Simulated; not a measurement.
## Ge(111) with NH2 on 50 % of the top atoms and H on the rest: bands and core levels

Wanted: the XPS lines and the band structure of Ge(111) with NH2 on 50 % of the top atoms and H on the rest.

Calculated with an electronic-structure code; DFT, PBE, plane-wave PAW, default files, scalar-relativistic.

## 1. The structure

The cell holds 36 atoms: 10 H, 2 N and 24 Ge. Its edges and angles: a = 8.004 Å, b = 8.004 Å, c = 25.263 Å, α = 90.0°, β = 90.0°, γ = 60.0°. It derives from Ge. How the cell was made: terminated face; group: NH2; share of top atoms: 0.5; rest: H; oxygen in back bonds: 0; lower face: H. Regions: ad, 8 atoms (2 N and 6 H); L1, 4 atoms (4 Ge); L2, 4 atoms (4 Ge); L3, 4 atoms (4 Ge); mid, 4 atoms (4 Ge); rest, 12 atoms (8 Ge and 4 H). Vacuum lies along c.

## 2. Relaxing the atoms

The cut or typed positions aren't at rest, and spectra shift with geometry, so the relaxation comes first. 12 atoms are held to stand for the bulk. A dipole correction cancels the field between unlike faces.

Input file input.yaml:

```yaml
crystal:
  lattice:
    - [8.004448763, 0.0, 0.0]
    - [4.0022243815, 6.9320559721, 0.0]
    - [0.0, 0.0, 25.2625556781]
  atoms:
    - { symbol: H, position: [0.08080443, 0.043277204, 0.722910061] }
    - { symbol: H, position: [0.875918366, 0.043277204, 0.722910061] }
    - { symbol: H, position: [0.58080443, 0.043277204, 0.722910061] }
    - { symbol: H, position: [0.375918366, 0.043277204, 0.722910061] }
    - { symbol: "N", position: [0.0, 0.0, 0.703117923] }
    - { symbol: "N", position: [0.5, 0.0, 0.703117923] }
    - { symbol: H, position: [0.0, 0.5, 0.687284212] }
    - { symbol: H, position: [0.5, 0.5, 0.687284212] }
    - { symbol: Ge, position: [0.0, 0.0, 0.629491168] }
    - { symbol: Ge, position: [0.5, 0.0, 0.629491168] }
    - { symbol: Ge, position: [0.0, 0.5, 0.629491168] }
    - { symbol: Ge, position: [0.5, 0.5, 0.629491168] }
    - { symbol: Ge, position: [0.833333333, 0.333333333, 0.597152768] }
    - { symbol: Ge, position: [0.333333333, 0.333333333, 0.597152768] }
    - { symbol: Ge, position: [0.833333333, 0.833333333, 0.597152768] }
    - { symbol: Ge, position: [0.333333333, 0.833333333, 0.597152768] }
    - { symbol: Ge, position: [0.833333333, 0.333333333, 0.500137568] }
    - { symbol: Ge, position: [0.333333333, 0.333333333, 0.500137568] }
    - { symbol: Ge, position: [0.833333333, 0.833333333, 0.500137568] }
    - { symbol: Ge, position: [0.333333333, 0.833333333, 0.500137568] }
    - { symbol: Ge, position: [0.166666667, 0.166666667, 0.467799168] }
    - { symbol: Ge, position: [0.666666667, 0.166666667, 0.467799168] }
    - { symbol: Ge, position: [0.166666667, 0.666666667, 0.467799168] }
    - { symbol: Ge, position: [0.666666667, 0.666666667, 0.467799168] }
    - { symbol: Ge, position: [0.166666667, 0.166666667, 0.370783968] }
    - { symbol: Ge, position: [0.666666667, 0.166666667, 0.370783968] }
    - { symbol: Ge, position: [0.166666667, 0.666666667, 0.370783968] }
    - { symbol: Ge, position: [0.666666667, 0.666666667, 0.370783968] }
    - { symbol: Ge, position: [0.0, 0.0, 0.338445568] }
    - { symbol: Ge, position: [0.5, 0.0, 0.338445568] }
    - { symbol: Ge, position: [0.0, 0.5, 0.338445568] }
    - { symbol: Ge, position: [0.5, 0.5, 0.338445568] }
    - { symbol: H, position: [0.0, 0.0, 0.277089939] }
    - { symbol: H, position: [0.5, 0.0, 0.277089939] }
    - { symbol: H, position: [0.0, 0.5, 0.277089939] }
    - { symbol: H, position: [0.5, 0.5, 0.277089939] }
kpoints:
  mp_grid: { grid: [3, 3, 1] }
scf:
  occupations: { method: fermi_dirac, width: 0.02 }
  n_extra_bands: 25
hamiltonian:
  xc: pbe
  pseudopotentials: { kind: paw }
output:
  forces: true
  write_potential: true
  volumetric_format: []
efield:
  axis: 3
  dipole_correction: true
relax:
  f_tol: 0.03
  max_steps: 70
  constraints: [{ sites: [24, 25, 26, 27, 28, 29, 30, 31, 32, 33, 34, 35] }]
```

On the command line:

```bash
> dft run input.yaml --threads 8 --pin off --max-ram 22528MiB --backend cpu --events-out ev --progress --plain --runs-dir out
```

Numbers of over 12 decimals in the logs are rounded to 6 here.

The log of the run:

```text
scf.n_extra_bands = 25 over 178 filled bands (N_el = 356.0): the run solves 203 bands
Engine: dft, aarch64-unknown-linux-gnu
Pseudopotentials: kind: paw
Pseudopotential: H, paw, valence charge 1, recommended cutoff 420 eV (normal), H.paw
Pseudopotential: N, paw, valence charge 5, recommended cutoff 420 eV (normal), N.paw
Pseudopotential: Ge, paw, valence charge 14, recommended cutoff 420 eV (normal), Ge.paw
Functional definition: PBE
  parameter kappa = 0.804
  parameter beta = 0.066725
  exchange = pbe_x(kappa = kappa, mu = beta*pi^2/3)
  correlation = pbe_c(beta = beta)
Crystal: 36 atoms, lattice volume = 1401.751 Å³
Basis set: ecut = 420 eV, 27487 PW (Γ), exchange–correlation on 108×108×360 points (8 copies of the dense FFT grid, shifted against one another)
Bands: 203, of which v1, the nominal top of the filled ones, is band 178 counted from 1 (177 counted from 0)
Symmetry: 4 space group operations
Space group: Pm (ITA 6), of the structure as read, at distance tolerance 1.1e-4 Å
k-points: 4 of 9 (time reversal used)
Non-local potential: H, projectors of the file, l = 0: 2, l = 1: 1
Non-local potential: N, projectors of the file, l = 0: 2, l = 1: 2, l = 2: 1
Non-local potential: Ge, projectors of the file, l = 0: 2, l = 1: 2, l = 2: 3, l = 3: 1
PAW form: soft (Blöchl's): semilocal exchange-correlation on the pseudo side does not see the compensation charge
PAW one-centre angular grid: H, 110 points (default); XC on 64 Gauss nodes
PAW one-centre angular grid: N, 110 points (default); XC on 64 Gauss nodes
PAW one-centre angular grid: Ge, 590 points (default); XC on 64 Gauss nodes
Initial density: superposition of atomic densities (neutral atoms: chi_scale 0, normalization atom), corrected by the library's trained network
Initial wavefunctions: pseudopotential atomic-orbital guess
Functional: x = pbe(κ = 0.804, μ = 0.219515), c = pbe(β = 0.066725)
SCF iter   1: F=—  HF=-104004.952165 eV  |F-HF|=—  |Δ(HF+E_count)|=         —  Δρ=1.53e-3  dr2=8.78e-2  ethr=1.77e-3  p=0.192 e·Å  D=2.47e-2 V/Å  ΔV_dip=-0.63 eV  dr2_dipole=1.12e-4  V_vac-E_F(+/−)=3.60/4.22 eV  ⟨swp⟩=6.2  Hψ=3043  notcnv=0  defer=9
efield: sawtooth ramp at fractional position 0.9500 (placed from the atoms, in the widest stretch of the axis that holds none; the zero of the levels goes with the place), width 0.1000; the density the first Hamiltonian is built on has a dipole p = 0.192 e·Å; the dipole correction subtracts the counter field D = 2.47e-2 V/Å, which shifts the + side's vacuum level by -0.63 eV against the − side's; the planar-averaged density in the ramp window peaks in size at 5.3e-5 e/Å³
preconditioner: auto → Resta (q_TF=auto, 2.171 Å⁻¹)  ε∞=1.8  [insulator: Δε(μ)=0.507 eV  Ē_g=21.169 eV  σ=0.020 eV  W_gap=1.00  n_scr=238 (ndim 8)  ℏωp=18.7 eV  f_vac=0.543  D(μ)=0.00/eV (n_scr^D=0)  ε∞_Penn≈1.8  vacuum switching on, ρ_ref=3.3e-2 e/Å³]
SCF iter   2: F=—  HF=-104004.938228 eV  |F-HF|=—  |Δ(HF+E_count)|=   1.39e-2  Δρ=9.05e-4  dr2=5.13e-2  ethr=2.46e-5  p=0.170 e·Å  D=2.19e-2 V/Å  ΔV_dip=-0.55 eV  dr2_dipole=1.22e-3  V_vac-E_F(+/−)=3.68/4.23 eV  ⟨swp⟩=4.0  Hψ=1963  notcnv=0  defer=66
SCF iter   3: F=—  HF=-104004.932362 eV  |F-HF|=—  |Δ(HF+E_count)|=   5.87e-3  Δρ=4.70e-4  dr2=7.29e-3  ethr=1.44e-5  p=0.193 e·Å  D=2.49e-2 V/Å  ΔV_dip=-0.63 eV  dr2_dipole=1.28e-3  V_vac-E_F(+/−)=3.52/4.15 eV  ⟨swp⟩=3.0  Hψ=1035  notcnv=0  defer=66
SCF iter   4: F=—  HF=-104004.934596 eV  |F-HF|=—  |Δ(HF+E_count)|=   2.23e-3  Δρ=2.93e-4  dr2=1.29e-2  ethr=2.05e-6  p=0.144 e·Å  D=1.86e-2 V/Å  ΔV_dip=-0.47 eV  dr2_dipole=6.72e-3  V_vac-E_F(+/−)=3.57/4.04 eV  ⟨swp⟩=2.0  Hψ=1031  notcnv=0  defer=66
SCF iter   5: F=—  HF=-104004.933288 eV  |F-HF|=—  |Δ(HF+E_count)|=   1.31e-3  Δρ=1.15e-4  dr2=2.72e-4  ethr=2.05e-6  p=0.173 e·Å  D=2.23e-2 V/Å  ΔV_dip=-0.56 eV  dr2_dipole=2.05e-6  V_vac-E_F(+/−)=3.52/4.09 eV  ⟨swp⟩=2.0  Hψ=929  notcnv=0  defer=66
SCF iter   6: F=—  HF=-104004.933329 eV  |F-HF|=—  |Δ(HF+E_count)|=   4.06e-5  Δρ=4.62e-5  dr2=3.10e-5  ethr=7.64e-8  p=0.172 e·Å  D=2.22e-2 V/Å  ΔV_dip=-0.56 eV  dr2_dipole=1.27e-6  V_vac-E_F(+/−)=3.51/4.07 eV  ⟨swp⟩=2.0  Hψ=1491  notcnv=0  defer=66
SCF iter   7: F=-104004.933362 eV  HF=-104004.933360 eV  |F-HF|=2.14e-6  |Δ(HF+E_count)|=   3.10e-5  Δρ=1.50e-5  dr2=3.76e-6  ethr=6.32e-9  p=0.172 e·Å  D=2.22e-2 V/Å  ΔV_dip=-0.56 eV  dr2_dipole=1.75e-8  V_vac-E_F(+/−)=3.51/4.07 eV  ⟨swp⟩=10.8  Hψ=7037  notcnv=0
SCF 1 converged in 7 iterations: F = -104004.933362 eV  dr2 = 3.76e-6
  greatest PAW one-centre occupation: 0.999 electrons in one spin orbital (limit 2), on the Ge atom at site 9 (counted from 0), in its partial waves of l = 2
relax step   1: F+E_penalty+E_count = -104004.93336185 eV  Δ(F+E_penalty+E_count) = +0.000e0 eV  max|allowed force component| = 1.707e0 eV/Å  Δτ_max = 0.0000 Å  (7 SCF iters, dr2 threshold 2.25e-5 eV, accepted)
Initial density: handed on by an earlier stage of this run
Initial wavefunctions: those handed on with the density
iter 1 solved again at ethr=1.96e-4 eV; its pass at ethr=3.10e-3 eV (dr2=6.98e-1 eV) is discarded
SCF iter   1: F=—  HF=-104005.341819 eV  |F-HF|=—  |Δ(HF+E_count)|=         —  Δρ=9.88e-3  dr2=7.21e-1  ethr=1.96e-4  p=0.172 e·Å  D=2.22e-2 V/Å  ΔV_dip=-0.56 eV  dr2_dipole=8.17e-3  V_vac-E_F(+/−)=3.45/4.01 eV  ⟨swp⟩=2.0  Hψ=2682  notcnv=0  defer=69
efield: sawtooth ramp at fractional position 0.9500 (handed on by an earlier solve), width 0.1000; the density the first Hamiltonian is built on has a dipole p = 0.172 e·Å; the dipole correction subtracts the counter field D = 2.22e-2 V/Å, which shifts the + side's vacuum level by -0.56 eV against the − side's; the planar-averaged density in the ramp window peaks in size at 2.8e-5 e/Å³
preconditioner: auto → Resta (q_TF=auto, 2.171 Å⁻¹)  ε∞=1.8  [insulator: Δε(μ)=0.553 eV  Ē_g=21.117 eV  σ=0.020 eV  W_gap=1.00  n_scr=238 (ndim 8)  ℏωp=18.7 eV  f_vac=0.537  D(μ)=0.00/eV (n_scr^D=0)  ε∞_Penn≈1.8  vacuum switching on, ρ_ref=3.2e-2 e/Å³]
SCF iter   2: F=—  HF=-104005.197892 eV  |F-HF|=—  |Δ(HF+E_count)|=   1.44e-1  Δρ=4.58e-3  dr2=1.40e-1  ethr=1.96e-4  p=0.061 e·Å  D=7.87e-3 V/Å  ΔV_dip=-0.20 eV  dr2_dipole=2.04e-2  V_vac-E_F(+/−)=3.70/3.90 eV  ⟨swp⟩=2.8  Hψ=1016  notcnv=0  defer=69
SCF iter   3: F=—  HF=-104005.272459 eV  |F-HF|=—  |Δ(HF+E_count)|=   7.46e-2  Δρ=2.20e-3  dr2=6.24e-1  ethr=3.93e-5  p=0.351 e·Å  D=4.53e-2 V/Å  ΔV_dip=-1.15 eV  dr2_dipole=3.54e-1  V_vac-E_F(+/−)=3.21/4.35 eV  ⟨swp⟩=4.0  Hψ=1774  notcnv=0  defer=69  recentre
[...]
SCF iter   8: F=-104005.243775 eV  HF=-104005.243775 eV  |F-HF|=9.18e-9  |Δ(HF+E_count)|=   1.72e-8  Δρ=6.24e-7  dr2=1.32e-8  ethr=2.81e-11  p=0.083 e·Å  D=1.07e-2 V/Å  ΔV_dip=-0.27 eV  dr2_dipole=2.28e-9  V_vac-E_F(+/−)=3.74/4.01 eV  ⟨swp⟩=8.0  Hψ=4752  notcnv=0
SCF 6 converged in 8 iterations: F = -104005.243775 eV  dr2 = 1.32e-8
relax step   6: F+E_penalty+E_count = -104005.24377534 eV  Δ(F+E_penalty+E_count) = -3.801e-4 eV  max|allowed force component| = 4.219e-3 eV/Å  Δτ_max = 0.0151 Å  (8 SCF iters, accepted)
NSCF: frozen V_eff on 4 k-points
the band table was solved once a step of the walk had ended and its energy, with any forces and stress, was formed, with the checks that follow a solve (3237 applications of the Hamiltonian). They found nothing against the state; the energy, forces and stress were not computed again (output.eigenvalues in the input reference)
WARN: The output density's exchange-correlation potential varies sharply where the density is thin. Do not read a vacuum level from v_tot or v_xc, or from such a field of the output density. On a cell that repeats whose density bears no net charge and no dipole along the vacuum's axis use v_es (v_loc + v_h of the components); under efield.dipole_correction with no amplitude use v_es + v_field, which holds any externa [...]
SCF converged after 8 iterations
Free energy (F): -104005.243775 eV
Harris-Foulkes:  -104005.243775 eV  (|F-HF|=9.18e-9)
Internal energy: -104005.243775 eV  (E = F + TS)
E sigma→0 (E₀):  -104005.243775 eV
Entropy (-TS):   -0.000000 eV (-0.000 meV/atom)
Fermi energy:    1.260264 eV
Dipole field:    D = 0.010675 V/Å  (p = 0.082696 e·Å, saw-weighted, corrected)
Work function:   Φ+ = 3.7381 eV   Φ− = 4.0077 eV
Levels:          The Fermi level and band energies are counted from a zero that moves with the ramp; work functions are not
--- Per-component energies (eV) ---
  E_band       = -6205.147555
  E_kinetic    = 3068.659801
  E_local      = -365821.940785  (includes V_loc(G=0)·N_el)
  E_nonlocal   = 10162.040870
  E_hartree    = 177885.742982
  E_xc         = -2017.666723
  E_vxc        = -1811.218164  (∫ρ·V_xc dr)
  E_paw        = -48747.864278  (= ΣΔE_a)
  E_vpaw       = -7574.848285  (= ΣTr[D̂ρ^β])
  E_aug_tail   = -0.005107  (compensation charges beyond the density's cutoff)
  E_efield     = 0.000441  (sawtooth field / dipole correction)
  E_vefield    = 0.655172  (∫n·V_field dr)
  E_ewald      = 121465.789023
  E_smearing   = -0.000000  (= −TS)
  E_closure    = 0.000000  (closes the sum)
  Σ components = -104005.243775   (vs F -104005.243775, Δ=0.00e0)
--- Forces (eV/Å), atoms counted from 1 ---
  atom   1  H     -0.00345820     0.00053664    -0.00085176
  atom   2  H      0.00345820     0.00053664    -0.00085176
  atom   3  H     -0.00345820     0.00053664    -0.00085176
  atom   4  H      0.00345820     0.00053664    -0.00085176
  atom   5  N      0.00000000     0.00018103    -0.00136567
  atom   6  N      0.00000000     0.00018103    -0.00136567
  atom   7  H      0.00000000    -0.00138136    -0.00064899
  atom   8  H      0.00000000    -0.00138136    -0.00064899
  atom   9  Ge     0.00000000     0.00280857     0.00421887
  atom  10  Ge     0.00000000     0.00280857     0.00421887
  atom  11  Ge     0.00000000     0.00131768    -0.00022292
  atom  12  Ge     0.00000000     0.00131768    -0.00022292
  atom  13  Ge     0.00000000    -0.00153702    -0.00109109
  atom  14  Ge     0.00000000    -0.00153702    -0.00109109
  atom  15  Ge     0.00000000    -0.00165847     0.00138821
  atom  16  Ge     0.00000000    -0.00165847     0.00138821
  atom  17  Ge     0.00000000     0.00235763     0.00093156
  atom  18  Ge     0.00000000     0.00235763     0.00093156
  atom  19  Ge     0.00000000     0.00056554     0.00030156
  atom  20  Ge     0.00000000     0.00056554     0.00030156
  atom  21  Ge     0.00000000     0.00011960    -0.00018576
  atom  22  Ge     0.00000000     0.00011960    -0.00018576
  atom  23  Ge    -0.00000000    -0.00219553    -0.00082270
  atom  24  Ge    -0.00000000    -0.00219553    -0.00082270
  atom  25  Ge    -0.00000000    -0.01406539    -0.04881172
  atom  26  Ge    -0.00000000    -0.01406539    -0.04881172
  atom  27  Ge     0.00000000     0.01093753    -0.05388269
  atom  28  Ge     0.00000000     0.01093753    -0.05388269
  atom  29  Ge    -0.00000000    -0.00210800     0.13843134
  atom  30  Ge    -0.00000000    -0.00210800     0.13843134
  atom  31  Ge     0.00000000     0.00414220     0.14691975
  atom  32  Ge     0.00000000     0.00414220     0.14691975
  atom  33  H      0.00000000     0.00093066    -0.09341704
  atom  34  H      0.00000000     0.00093066    -0.09341704
  atom  35  H      0.00000000    -0.00153540    -0.09005173
  atom  36  H      0.00000000    -0.00153540    -0.09005173
  max |Σ_I F_I| component: 9.49e-5 eV/Å
--- Band table (eV) ---
  k-point 0: bands = [... 174 lower, 0.4216, 0.4818, 0.9528, 0.9865, 1.5306, 1.7409, 1.8504, 1.9703, ... 21 higher]
  k-point 1: bands = [... 174 lower, -0.3979, -0.2157, -0.0943, 0.4887, 2.1309, 2.2633, 2.6112, 2.7218, ... 21 higher]
  k-point 2: bands = [... 174 lower, -0.4031, -0.1300, -0.0251, 0.5269, 2.1810, 2.2460, 2.6033, 2.7045, ... 21 higher]
  k-point 3: bands = [... 174 lower, -0.6448, -0.4535, -0.3578, -0.2993, 2.9195, 3.1233, 3.2872, 3.3343, ... 21 higher]
--- Relaxed structure (6 steps of the walk, 5 accepted, 0 SCFs on fresh bases) ---
  F+E_penalty+E_count = -104005.24377534 eV   max|allowed force component| = 4.219e-3 eV/Å
  atoms:
    - { symbol: H, position: [0.084947, 0.034091, 0.723671] }
    - { symbol: H, position: [0.880962, 0.034091, 0.723671] }
    - { symbol: H, position: [0.584947, 0.034091, 0.723671] }
    - { symbol: H, position: [0.380962, 0.034091, 0.723671] }
    - { symbol: N, position: [0.015441, -0.030883, 0.707070] }
    - { symbol: N, position: [0.515441, -0.030883, 0.707070] }
    - { symbol: H, position: [0.00220203, 0.495596, 0.694012] }
    - { symbol: H, position: [0.502202, 0.495596, 0.694012] }
    - { symbol: Ge, position: [0.00265535, -0.0053107, 0.632437] }
    - { symbol: Ge, position: [0.502655, -0.0053107, 0.632437] }
    - { symbol: Ge, position: [0.00202805, 0.495944, 0.632448] }
    - { symbol: Ge, position: [0.502028, 0.495944, 0.632448] }
    - { symbol: Ge, position: [0.834931, 0.330138, 0.600114] }
    - { symbol: Ge, position: [0.334931, 0.330138, 0.600114] }
    - { symbol: Ge, position: [0.835680, 0.828640, 0.600267] }
    - { symbol: Ge, position: [0.335680, 0.828640, 0.600267] }
    - { symbol: Ge, position: [0.833385, 0.333231, 0.502237] }
    - { symbol: Ge, position: [0.333385, 0.333231, 0.502237] }
    - { symbol: Ge, position: [0.833234, 0.833532, 0.502230] }
    - { symbol: Ge, position: [0.333234, 0.833532, 0.502230] }
    - { symbol: Ge, position: [0.166523, 0.166955, 0.468625] }
    - { symbol: Ge, position: [0.666523, 0.166955, 0.468625] }
    - { symbol: Ge, position: [0.166684, 0.666632, 0.468613] }
    - { symbol: Ge, position: [0.666684, 0.666632, 0.468613] }
    - { symbol: Ge, position: [0.1666666665, 0.166666667, 0.370784] }
    - { symbol: Ge, position: [0.666667, 0.166666667, 0.370784] }
    - { symbol: Ge, position: [0.1666666665, 0.666666667, 0.370784] }
    - { symbol: Ge, position: [0.666667, 0.666666667, 0.370784] }
    - { symbol: Ge, position: [0.0, 0.0, 0.338445568] }
    - { symbol: Ge, position: [0.5, 0.0, 0.338445568] }
    - { symbol: Ge, position: [2.7755575615628914e-17, 0.500000, 0.338445568] }
    - { symbol: Ge, position: [0.5, 0.500000, 0.338445568] }
    - { symbol: H, position: [0.0, 0.0, 0.277089939] }
    - { symbol: H, position: [0.5, 0.0, 0.277089939] }
    - { symbol: H, position: [2.7755575615628914e-17, 0.500000, 0.277089939] }
    - { symbol: H, position: [0.5, 0.500000, 0.277089939] }
```

It took 2.3 min on 8 threads of Arm Neoverse V1, shared host; peak memory 5.1 GiB; 18 min of CPU time.

The steps of the relaxation:

| step | energy less that of the first step (eV) | largest force component (eV/Å) |
| --- | --- | --- |
| 1 | 0.0000 | 1.7073 |
| 2 | -0.2530 | 0.5432 |
| 3 | -0.3035 | 0.2149 |
| 4 | -0.2933 | 0.5257 |
| 5 | -0.3100 | 0.0477 |
| 6 | -0.3104 | 0.0042 |

Relaxation step 4 was tried and not accepted.

Forces are held to the 4 operations that the run works with; a distortion that breaks them can't arise in this run.

The atoms that moved most (Å):

| atom | dx | dy | dz | length |
| --- | --- | --- | --- | --- |
| N6 | 0.000 | -0.214 | 0.100 | 0.236 |
| N5 | 0.000 | -0.214 | 0.100 | 0.236 |
| H8 | 0.000 | -0.031 | 0.170 | 0.173 |
| H7 | 0.000 | -0.031 | 0.170 | 0.173 |
| Ge16 | 0.000 | -0.033 | 0.079 | 0.085 |
| Ge15 | 0.000 | -0.033 | 0.079 | 0.085 |
| Ge10 | 0.000 | -0.037 | 0.074 | 0.083 |
| Ge9 | 0.000 | -0.037 | 0.074 | 0.083 |

This step gave:

```yaml
free_energy: -104005.2438 eV
fermi_energy: 1.260 eV
symmetry_operations: 4
gap_on_the_k_mesh: 0.5440 eV
ionisation_potential_upper_face: 4.012 eV
upper_vacuum_level_less_the_lowest_empty_level_kohn_sham_affinity: 3.468 eV
ionisation_potential_lower_face: 4.281 eV
```

The relaxation ends 8.6 meV an atom lower, with a largest force component of 0.0042 eV/Å on the free atoms.

(Part 1 of 4 ends here.)

[Logs are printed without paths, hosts, clocks, repeated set-up lines and the standing remarks that a program may print on its own settings, such as how far it seeks lower states.]

[Hosts, paths, dates, database ids (printed as entryN), source tags and the programs' standing remarks are cut or masked in the printed files.]

[Maps of the electrostatic potential energy from the program leave out the sawtooth potential of an applied field or a dipole correction, so their vacuum need not be flat; work functions include it.]
